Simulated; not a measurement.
**Core levels in a random alloy: Ti13Al3 (Al on 19 % of the Ti sites, one arrangement)**

What do XPS lines of Ti13Al3 (Al on 19 % of the Ti sites, one arrangement) look like, site by site?

Method: DFT, PBE, plane-wave PAW, default files, scalar-relativistic.

Report form: the programs' logs are mostly left out.

In doubt: the core-hole state may not be the lowest (step 4), which bears on core levels.

## 1. The structure

It takes space group Cm (No. 8, monoclinic). The conventional cell has a = 10.150 Å, b = 9.269 Å, c = 7.752 Å, α = 90.00°, β = 130.89°, γ = 90.00°. Nearest to Al lie 10 Ti at 2.87 to 2.93 Å and 2 Al at 2.87 Å. Nearest to Ti lie 10 Ti at 2.87 to 2.93 Å and 2 Al at 2.87 Å. Nearest to Ti lie 11 Ti at 2.87 to 2.93 Å and 1 Al at 2.93 Å. Nearest to Ti lie 3 Al at 2.87 to 2.93 Å and 9 Ti at 2.87 to 2.93 Å. Ti has 3 Al at 2.87 to 2.93 Å and 9 Ti at 2.87 to 2.93 Å nearest. It derives from Ti. How the cell was made: random alloy; site: Ti; solute: Al; fraction 0.1875; sites picked by the rule 'random', which a small cell need not show; lattice typed at the start. Farther neighbours are not listed.

## 2. Relaxing the atoms

Atoms near a foreign or missing neighbour move off the ideal sites, so they are relaxed first.

The input, input.yaml:

```yaml
crystal:
  lattice:
    - [-4.3951997908, 2.5375697823, 4.6343943372]
    - [-4.3951997908, 2.5375697823, -4.6343943372]
    - [-2.9301331938, -5.0751395647, 4.6343943372]
  atoms:
    - { symbol: Al, position: [0.875, 0.625, 0.75] }
    - { symbol: Ti, position: [0.375, 0.125, 0.75] }
    - { symbol: Ti, position: [0.25, 0.75, 0.5] }
    - { symbol: Ti, position: [0.75, 0.25, 0.5] }
    - { symbol: Ti, position: [0.625, 0.875, 0.25] }
    - { symbol: Ti, position: [0.125, 0.375, 0.25] }
    - { symbol: Ti, position: [0.5, 0.5, 0.0] }
    - { symbol: Ti, position: [0.0, 0.0, 0.0] }
    - { symbol: Ti, position: [0.3333333333, 0.3333333333, 0.5] }
    - { symbol: Ti, position: [0.8333333333, 0.8333333333, 0.5] }
    - { symbol: Ti, position: [0.7083333333, 0.4583333333, 0.25] }
    - { symbol: Ti, position: [0.2083333333, 0.9583333333, 0.25] }
    - { symbol: Al, position: [0.0833333333, 0.5833333333, 0.0] }
    - { symbol: Al, position: [0.5833333333, 0.0833333333, 0.0] }
    - { symbol: Ti, position: [0.9583333333, 0.2083333333, 0.75] }
    - { symbol: Ti, position: [0.4583333333, 0.7083333333, 0.75] }
kpoints:
  mp_grid: { grid: [4, 4, 4] }
scf:
  occupations: { method: fermi_dirac, width: 0.08 }
  n_extra_bands: 16
hamiltonian:
  xc: pbe
  pseudopotentials: { kind: paw }
output:
  forces: true
relax:
  f_tol: 0.04
  max_steps: 35
  cell: {}
```

On the command line:

```console
$ dft run input.yaml --threads 4 --pin off --max-ram 14336MiB --backend cpu --events-out ev --progress --plain --runs-dir out
```

The job ended after 1.9 min (4 threads of Arm Neoverse V1, shared host; peak memory 1.1 GiB; 7.3 min of CPU time).

The steps of the relaxation:

```csv
step,energy less that of the first step (eV),largest force component (eV/Å),pressure (GPa),volume (Å³)
1,0.0000,0.6678,-1.26,275.67
2,-0.0355,0.8152,1.96,268.01
3,-0.2058,0.1215,-0.43,273.26
4,-0.2020,0.1467,0.43,271.17
5,-0.2145,0.0264,-0.04,272.31
6,-0.2153,0.0159,0.01,272.18
7*,-0.2148,0.0159,0.01,272.18
```

Relaxation steps marked * repeat the geometry before them on a plane-wave basis chosen anew for their cell, so energy and pressure can jump there. Relaxation step 4 was tried and not accepted.

Forces are held to the 2 operations that the run works with; a distortion that breaks them can't arise in this run.

```csv
cell as run,before,after,change
a (Å),6.873,6.855,-0.3 %
b (Å),6.873,6.855,-0.3 %
c (Å),7.471,7.436,-0.5 %
α (°),114.73,115.58,+0.7 %
β (°),65.27,65.71,+0.7 %
γ (°),84.80,85.11,+0.4 %
volume (Å³/atom),17.23,17.01,-1.3 %
```

The atoms that moved most (Å, as changes of fractional coordinates times the final cell):

```csv
atom,dx,dy,dz,length
Ti8,0.124,0.052,0.000,0.134
Ti3,-0.101,0.041,0.000,0.109
Ti4,-0.063,0.051,0.000,0.081
Ti7,0.058,-0.056,0.000,0.080
Ti5,0.058,0.050,0.000,0.076
Ti15,-0.053,-0.043,-0.024,0.073
Ti16,-0.053,-0.043,0.024,0.073
Ti12,0.057,-0.026,-0.020,0.065
```

Final coordinates:

```cif
data_structure
_symmetry_space_group_name_H-M 'P 1'
_symmetry_Int_Tables_number 1
_cell_length_a 6.8547
_cell_length_b 6.8547
_cell_length_c 7.4365
_cell_angle_alpha 115.585
_cell_angle_beta 65.712
_cell_angle_gamma 85.108
_cell_volume 272.18
loop_
_atom_site_label
_atom_site_type_symbol
_atom_site_fract_x
_atom_site_fract_y
_atom_site_fract_z
_atom_site_occupancy
Al1 Al 0.87686 0.62415 0.74730 1
Ti2 Ti 0.37608 0.12783 0.75175 1
Ti3 Ti 0.25931 0.76206 0.50275 1
Ti4 Ti 0.75894 0.25687 0.49793 1
Ti5 Ti 0.62870 0.86624 0.23754 1
Ti6 Ti 0.12827 0.37252 0.24425 1
Ti7 Ti 0.49069 0.49389 0.00319 1
Ti8 Ti 0.00118 0.98259 0.98141 1
Ti9 Ti 0.33482 0.34010 0.50535 1
Ti10 Ti 0.83475 0.84016 0.50535 1
Ti11 Ti 0.70488 0.44948 0.24889 1
Ti12 Ti 0.20059 0.95377 0.24889 1
Al13 Al 0.08057 0.58209 0.00160 1
Al14 Al 0.58048 0.08217 0.00160 1
Ti15 Ti 0.95271 0.21892 0.76111 1
Ti16 Ti 0.45781 0.71382 0.76111 1
```

This step gave:

```yaml
free_energy: -34110.6392 eV
energy_at_zero_smearing: -34110.4750 eV
smearing_term_ts: 0.3285 eV
fermi_energy: 12.39 eV
symmetry_operations: 2
pressure: 0.009875 GPa
```

The relaxation ends with a largest force component of 0.016 eV/Å and a pressure of 0.01 GPa.

## 3. Valence states

The base run gives the projected DOS, from which the spectra are built.

The input, input.yaml:

```yaml
crystal:
  lattice:
    - [-4.3503057759, 2.5635350395, 4.6357397507]
    - [-4.3503057759, 2.5635350395, -4.6357397507]
    - [-2.8623168571, -5.0614478815, 4.6357397507]
  atoms:
    - { symbol: Al, position: [0.8768590148, 0.6241547508, 0.7472957359] }
    - { symbol: Ti, position: [0.3760843214, 0.1278298767, 0.7517455553] }
    - { symbol: Ti, position: [0.2593120734, 0.7620591726, 0.5027470992] }
    - { symbol: Ti, position: [0.758943972, 0.2568695129, 0.4979255409] }
    - { symbol: Ti, position: [0.6287001373, 0.8662445798, 0.2375444425] }
    - { symbol: Ti, position: [0.1282741293, 0.3725245747, 0.2442504454] }
    - { symbol: Ti, position: [0.4906946826, 0.4938893283, 0.0031946457] }
    - { symbol: Ti, position: [0.0011811429, -0.0174057715, -0.0185869144] }
    - { symbol: Ti, position: [0.3348155278, 0.3401003241, 0.5053470308] }
    - { symbol: Ti, position: [0.8347532934, 0.8401625586, 0.5053470308] }
    - { symbol: Ti, position: [0.7048786868, 0.4494814793, 0.2488872304] }
    - { symbol: Ti, position: [0.2005942489, 0.9537659171, 0.2488872304] }
    - { symbol: Al, position: [0.0805680299, 0.5820863064, 0.0016017966] }
    - { symbol: Al, position: [0.5804845099, 0.0821698265, 0.0016017966] }
    - { symbol: Ti, position: [0.9527130489, 0.2189155143, 0.7611056671] }
    - { symbol: Ti, position: [0.4578098472, 0.713818716, 0.7611056671] }
kpoints:
  mp_grid: { grid: [6, 6, 6] }
scf:
  occupations: { method: fermi_dirac, width: 0.08 }
  n_extra_bands: 16
hamiltonian:
  xc: pbe
  pseudopotentials: { kind: paw }
output:
  forces: true
  stress: true
  dos:
    projected: true
    de: 0.05
    e_range: [-30, 12]
    method: { smearing: { sigma: 0.1, scheme: gaussian } }
```

The job ended after 69 s (4 threads; peak memory 1.6 GiB; 4.6 min of CPU time).

Numbers from this step:

```yaml
free_energy: -34110.6395 eV
energy_at_zero_smearing: -34110.4752 eV
smearing_term_ts: 0.3286 eV
pressure: 0.008623 GPa
zero_of_energy: Fermi level
share_of_occupied_states_in_no_projected_shell: 0.0254 of the occupied states in the window
dos_at_the_fermi_level: 13.17 states/eV/cell
```

The DOS has structure finer than the step of the table below, so its rows give means over 0.5 eV, whole bins alone (the curve runs from -9.32 to 0.775 eV). Peaks (eV: height): total -6.92: 3.92, -1.82: 17.8, -0.72: 25.3; Ti 3d -0.72: 20.6; Ti 4s -3.73: 2.47, -2.73: 2.70, -2.23: 2.80, -1.82: 2.48; Al 3p -3.73: 1.53, -3.33: 1.69, -2.23: 2.62, -0.72: 1.89; Al 3s -6.92: 1.65, -6.12: 1.50, -5.03: 1.02, -3.73: 0.461.

* holds the states left over by the projection beside any projected weight of its own. Table of DOS by E, zero at the Fermi level; means over each step; values in states/eV/cell:

```csv
E (eV),total,Ti 3d,Ti 4s,Al 3p,Al 3s,Ti 4p*
-8.5,0,0,0,0,0,0
-8.0,0.00201,6.2e-5,0.00131,3.7e-5,5.9e-4,8.8e-6
-7.5,0.705,0.0259,0.423,0.0223,0.228,0.00636
-7.0,2.80,0.158,1.29,0.161,1.15,0.0470
-6.5,0.740,0.0563,0.291,0.0580,0.321,0.0146
-6.0,2.87,0.308,1.07,0.290,1.14,0.0604
-5.5,1.87,0.263,0.602,0.257,0.703,0.0407
-5.0,2.68,0.477,0.833,0.421,0.894,0.0588
-4.5,1.95,0.253,0.994,0.406,0.252,0.0414
-4.0,3.96,0.699,1.87,0.970,0.337,0.0842
-3.5,5.03,1.21,2.02,1.39,0.293,0.109
-3.0,6.75,2.37,2.26,1.73,0.240,0.144
-2.5,10.3,5.31,2.43,2.22,0.181,0.202
-2.0,14.7,9.95,2.37,1.94,0.103,0.325
-1.5,16.2,13.0,1.38,1.24,0.0980,0.455
-1.0,21.0,17.2,1.23,1.63,0.104,0.895
-0.5,22.9,19.2,0.979,1.29,0.110,1.35
0.0,16.2,14.2,0.516,0.639,0.0798,0.787
0.5,25.4,22.3,0.668,1.13,0.157,1.09
```

Sums over each group's atoms; a table of it gives point samples, which can step over narrow peaks. Table of DOS of the group by E, zero at the Fermi level; values in states/eV:

```csv
E (eV),Ti: Ti 3d,Ti: Ti 4s,Al: Al 3p,Al: Al 3s
-9.28,0,0,0,0
-8.88,0,0,0,0
-8.47,0,0,0,0
-8.07,0,0,0,0
-7.67,0.00355,0.0711,0.00236,0.0330
-7.28,0.0619,0.880,0.0588,0.523
-6.88,0.232,1.58,0.237,1.62
-6.47,0.00887,0.0363,0.00921,0.0519
-6.08,0.369,1.51,0.360,1.44
-5.67,0.263,0.452,0.210,0.797
-5.28,0.272,0.816,0.323,0.605
-4.88,0.532,0.638,0.390,0.937
-4.47,0.187,1.16,0.427,0.136
-4.08,0.547,1.70,0.801,0.306
-3.67,1.15,2.20,1.39,0.395
-3.27,1.53,2.12,1.55,0.263
-2.88,2.86,2.44,1.91,0.240
-2.48,4.81,2.15,2.03,0.163
-2.08,8.49,2.27,1.89,0.0939
-1.68,11.7,1.76,1.42,0.0949
-1.27,14.6,1.07,1.19,0.105
-0.88,18.6,1.29,1.81,0.0972
-0.47,20.3,0.979,1.22,0.124
-0.07,11.7,0.453,0.500,0.0580
0.33,21.1,0.686,1.16,0.146
0.72,23.6,0.661,1.10,0.174
```

This run's widths, added to any smearing of the DOS itself: Gaussian 0.6 eV, Lorentzian 0.1 eV plus 0.03 an eV of depth. Table of intensity by binding energy, zero at the Fermi level; values in % of the maximum within 13 eV:

```csv
binding energy (eV),21.2 eV,60 eV,900 eV,1486.7 eV,5950 eV
-1.0,1.36,1.36,1.45,1.54,1.45
-0.5,5.33,5.33,5.35,5.38,3.80
0.0,41.8,41.8,40.9,40.2,24.1
0.5,94.7,94.7,93.9,93.2,60.1
1.0,92.6,92.6,93.6,94.6,69.8
1.5,72.4,72.5,76.3,80.6,75.8
2.0,53.3,53.6,63.0,72.9,95.9
2.5,31.6,32.1,45.1,58.4,99.9
3.0,16.2,16.6,30.5,44.7,93.5
3.5,8.72,9.10,22.5,36.2,84.9
4.0,5.20,5.50,17.7,30.4,75.8
4.5,3.08,3.29,12.8,22.5,55.8
5.0,2.96,3.18,13.6,24.0,55.8
5.5,2.40,2.61,13.2,23.6,55.3
6.0,2.04,2.24,13.6,24.9,59.4
6.5,1.31,1.46,10.6,19.8,48.3
7.0,1.21,1.37,12.1,23.0,57.6
7.5,0.602,0.679,5.94,11.3,29.1
8.0,0.240,0.260,1.59,2.96,7.45
8.5,0.150,0.158,0.642,1.13,2.71
9.0,0.117,0.122,0.401,0.684,1.58
```

Maxima picked by a test of local sharpness, so broad peaks and shoulders can be missing; peaks within 0.45 eV of a curve's cut are left out. Valence peaks, by row:

```csv
photon energy (eV),binding energy (eV),height (% of the maximum within 13 eV),main shell,its share (%)
21.2,0.7,100,Ti 3d,99.42
60,0.7,100,Ti 3d,99.08
900,6.9,12.34,Al 3s,56.09
900,5.9,13.88,Al 3s,55.83
900,5.1,13.76,Al 3s,48.08
900,0.7,100,Ti 3d,88.94
1487,6.9,23.36,Al 3s,55.45
1487,5.9,25.28,Al 3s,57.36
1487,5.1,24.27,Al 3s,50.99
1487,0.75,100,Ti 3d,79.66
5950,6.95,58.4,Ti 4s,52.98
5950,5.95,59.98,Al 3s,50.66
5950,5.15,56.57,Ti 4s,51.76
5950,2.4,100,Ti 4s,84.36
5950,0.9,70.04,Ti 4s,62.19
```

The intensity has structure finer than the step of the table below, so its rows give means over 0.5 eV, whole bins alone (the curve runs from -9.32 to 1.38 eV). Peaks (eV: height): Al K-beta -2.42: 99.9; Al K-beta, E along x -2.33: 99.2; Al K-beta, E along y -2.42: 118; Al K-beta, E along z -2.52: 83.0; Al L2,3 -6.92: 93.0, -5.92: 99.9.

Shapes are the site's partial DOS without matrix elements, which overweights lines from ligand s bands. Table of intensity by emission energy less the core level's binding energy, zero at the Fermi level; means over each step; values in % of the unpolarised maximum:

```csv
emission energy less the core level's binding energy (eV),Al K-beta,"Al K-beta, E along x","Al K-beta, E along y","Al K-beta, E along z","Al L2,3",Ti L-alpha
-9.0,1.05,0.991,0.891,1.26,1.26,0.194
-8.5,1.39,1.30,1.12,1.75,2.24,0.237
-8.0,2.11,1.94,1.53,2.87,6.93,0.321
-7.5,4.01,3.61,2.46,5.97,35.0,0.558
-7.0,6.97,5.99,3.75,11.2,83.9,0.943
-6.5,9.30,6.60,4.57,16.7,70.5,1.20
-6.0,13.5,8.65,6.69,25.2,93.4,1.82
-5.5,17.7,15.9,11.5,25.7,84.4,2.31
-5.0,22.8,25.3,18.5,24.5,78.2,2.91
-4.5,31.4,32.8,31.8,29.4,42.6,3.37
-4.0,49.5,49.1,53.2,46.1,35.3,5.51
-3.5,68.4,70.0,72.4,62.8,32.4,9.35
-3.0,86.0,87.4,93.9,76.5,26.6,17.2
-2.5,98.4,97.8,115,82.5,20.0,32.8
-2.0,91.4,94.2,103,76.6,12.7,54.1
-1.5,76.0,80.8,79.5,67.5,11.4,73.5
-1.0,73.7,76.9,74.0,70.1,11.8,92.3
-0.5,58.4,59.9,56.6,57.9,11.2,91.9
0.0,26.9,28.1,24.9,26.0,4.59,44.3
0.5,9.09,9.39,8.61,8.54,0.524,8.87
1.0,4.34,4.48,4.31,4.09,0.239,2.81
```

Window up to 0.8 eV. Shell moments, by row:

```csv
element,shell,occupied states an atom,centre of occupied part (eV),rms width of occupied part (eV),centre up to the window's top (eV),rms width up to the window's top (eV)
Al,3s,1.031,-5.206,1.685,-4.988,1.982
Al,3p,2.386,-2.533,1.465,-2.206,1.672
Ti,4s,0.7807,-3.369,1.859,-3.172,1.999
Ti,4p*,0.1615,-1.452,1.449,-0.8829,1.502
Ti,3d,2.955,-1.33,1.028,-0.7498,1.203
```

The spectra weight each projected shell by its atomic cross section (Dirac–Hartree–Slater) and angular factor, for unpolarised light with the analyser at 54.7° from the beam. Broadening, on top of any smearing of the DOS itself: a Gaussian of 0.6 eV and a Lorentzian of 0.1 eV plus 0.03 times the binding energy (full widths), Fermi edge at 300 K. Curves are cut 10 eV under the photon energy, above any shell that the free atom's threshold puts out of reach, or at the lower edge of the window: 9.3 eV at 21.2 eV, 9.3 eV at 60 eV, 9.3 eV at 900 eV, 9.3 eV at 1486.7 eV and 9.3 eV at 5950 eV. A star in tables and legends marks shells that hold the states left over by the projection (2.5 % of the filled ones), a stand-in for orbitals that the files don't project on. Dipole terms alone, which is rough above 3 keV; no background, satellites or final-state effects.

Share of each shell in the spectrum's area (%), by photon energy:

```csv
shell,21.2 eV,60 eV,900 eV,1486.7 eV,5950 eV
Al 3s,0.5,0.7,9.7,14.7,20.8
Al 3p,0.5,1.3,4.1,3.9,1.5
Ti 4s,0.8,0.9,18.3,31.5,68.9
Ti 4p*,0.1,0.1,1.2,1.5,1.1
Ti 3d,98.1,97.0,66.7,48.4,7.7
```

Cross sections used, in Mb an electron:

```csv
shell,21.2 eV,60 eV,900 eV,1486.7 eV,5950 eV
Al 3s,0.15,0.11,0.0011,3.5e-4,1.0e-5
Al 3p,0.070,0.084,1.9e-4,4.0e-5,3.1e-7
Ti 4s,0.081,0.043,6.1e-4,2.3e-4,1.0e-5
Ti 4p*,0.049,0.012,2.0e-4,5.3e-5,7.8e-7
Ti 3d,2.5,1.2,5.9e-4,9.2e-5,3.0e-7
```

The largest force component on a free atom is 0.016 eV/Å, so the atoms are at rest for these settings too. At the Fermi level the DOS is 13.17 states/eV a cell, and on the broadened curves Ti 3d holds 88 % of the total there.

## 4. Core levels by total-energy differences

XPS shifts tell sites apart. Each chosen atom gets a core hole in a self-consistent pass of its own.

The input, input.yaml:

```yaml
crystal:
  lattice:
    - [-4.3503057759, 2.5635350395, 4.6357397507]
    - [-4.3503057759, 2.5635350395, -4.6357397507]
    - [-2.8623168571, -5.0614478815, 4.6357397507]
  atoms:
    - { symbol: Al_h, position: [0.8768590148, 0.6241547508, 0.7472957359] }
    - { symbol: Ti, position: [0.3760843214, 0.1278298767, 0.7517455553] }
    - { symbol: Ti_h, position: [0.2593120734, 0.7620591726, 0.5027470992] }
    - { symbol: Ti, position: [0.758943972, 0.2568695129, 0.4979255409] }
    - { symbol: Ti, position: [0.6287001373, 0.8662445798, 0.2375444425] }
    - { symbol: Ti, position: [0.1282741293, 0.3725245747, 0.2442504454] }
    - { symbol: Ti, position: [0.4906946826, 0.4938893283, 0.0031946457] }
    - { symbol: Ti, position: [0.0011811429, -0.0174057715, -0.0185869144] }
    - { symbol: Ti, position: [0.3348155278, 0.3401003241, 0.5053470308] }
    - { symbol: Ti, position: [0.8347532934, 0.8401625586, 0.5053470308] }
    - { symbol: Ti_h, position: [0.7048786868, 0.4494814793, 0.2488872304] }
    - { symbol: Ti, position: [0.2005942489, 0.9537659171, 0.2488872304] }
    - { symbol: Al_h, position: [0.0805680299, 0.5820863064, 0.0016017966] }
    - { symbol: Al_h, position: [0.5804845099, 0.0821698265, 0.0016017966] }
    - { symbol: Ti, position: [0.9527130489, 0.2189155143, 0.7611056671] }
    - { symbol: Ti_h, position: [0.4578098472, 0.713818716, 0.7611056671] }
kpoints:
  mp_grid: { grid: [6, 6, 6] }
scf:
  occupations: { method: fermi_dirac, width: 0.08 }
  n_extra_bands: 16
hamiltonian:
  xc: pbe
  pseudopotentials: { kind: paw }
output:
  forces: true
  core_levels:
    shells: { Ti_h: "2p", Al_h: "2p" }
    counted_from: fermi_level
    add_spin: false
```

Elapsed: 14 min, on 4 threads; peak memory 2.3 GiB.

This step gave:

```
symmetry operations : 1
```

Each level is the free energy with the hole less that without it. The electron goes to the Fermi level, so the difference is a binding energy from E_F. The hole's nearest image is 6.9 Å away, and the holes carry no spin, so absolute levels are rough.

```csv
atom,region,shell,level (eV),shift (eV),j lines (eV),doubts
Al1,-,2p,72.16,+0.14,72.44 / 72.02,-
Ti3,-,2p,453.79,-0.02,457.54 / 451.92,-
Ti11,-,2p,453.85,+0.04,457.59 / 451.98,-
Al13,-,2p,72.02,-0.00,72.30 / 71.88,-
Al14,-,2p,72.02,+0.00,72.30 / 71.88,-
Ti16,-,2p,453.81,+0.00,457.55 / 451.94,-
```

Levels of p, d and f shells are means over their two j lines, weighted by degeneracy; the splitting comes from the atom's own solve. Shifts count from the last listed atom of each element.

The Al 2p lines of the listed atoms alone (other atoms of the cell aren't counted), as Gaussians 0.3 eV wide, no depth weighting. Intensity against Al 2p level; read off at these points:

```csv
Al 2p level (eV),intensity (%)
71.30,0.00210
71.40,0.0558
71.50,0.801
71.60,6.41
71.70,28.0
71.80,68.5
71.90,98.5
71.93,100.0
72.00,89.5
72.10,61.5
72.20,49.3
72.30,52.1
72.40,46.0
72.50,27.8
72.60,10.8
72.70,2.60
72.80,0.363
72.90,0.0280
73.00,0.00120
```

The Ti 2p lines of the listed atoms alone (other atoms of the cell aren't counted), as Gaussians 0.8 eV wide, no depth weighting. The intensity by Ti 2p level; read off at these points:

```csv
Ti 2p level (eV),intensity (%)
450.60,0.0406
450.80,0.351
451.00,2.11
451.20,9.11
451.40,27.6
451.60,59.7
451.80,91.2
451.94,99.9
452.00,98.6
452.20,75.7
452.40,41.2
452.60,15.8
452.80,4.35
453.00,0.835
453.20,0.116
453.40,0.0111
453.60,7.8e-4
453.80,0
454.00,0
454.20,0
454.40,0
454.60,0
454.80,0
455.00,0
455.20,0
455.40,0
455.60,0
455.80,0
456.00,0.00140
456.20,0.0174
456.40,0.152
456.60,0.945
456.80,4.14
457.00,12.9
457.20,28.6
457.40,44.7
457.57,50.0
457.60,49.6
457.80,39.0
458.00,21.7
458.20,8.60
458.40,2.40
458.60,0.479
458.80,0.0665
459.00,0.00674
```

## 5. Outcome

```
spread of the Al level over the listed sites                 : 0.14 eV
spread of the Ti level over the listed sites                 : 0.06 eV
strongest listed peak within 13 eV of the zero, at 1486.7 eV : 0.8 eV binding, mostly Ti 3d
strongest listed peak within 13 eV of the zero, at 21.2 eV   : 0.7 eV binding, mostly Ti 3d
Ti 3d centre of the filled part                              : -1.33 eV (3.0 states an atom)
```

Over the listed sites the core levels spread as follows: Al 0.14 eV and Ti 0.06 eV. At 21.2 eV the valence spectrum has its highest listed peak within 8.85 eV at 0.7 eV (Ti 3d). At 1486.7 eV the valence spectrum has its highest listed peaks within 8.85 eV at 0.8 eV (Ti 3d) and 5.9 eV (Al 3s). The shell named is the one with most of the intensity, cross sections included, not always the one with most states there. In the main run, from 1486.7 eV towards hard X-rays the Ti 4s share grows by 37 points, as its cross section falls more slowly with photon energy than those of the shells it gains on. Shifts mix charge transfer, volume and screening, so their sign doesn't give the direction of charge flow by itself.

[Logs are printed without paths, hosts, clocks, repeated set-up lines and the standing remarks that a program may print on its own settings, such as how far it seeks lower states.]

[Hosts, paths, dates, database ids (printed as entryN), source tags and the programs' standing remarks are cut or masked in the printed files.]

[Maps of the electrostatic potential energy from the program leave out the sawtooth potential of an applied field or a dipole correction, so their vacuum need not be flat; work functions include it.]
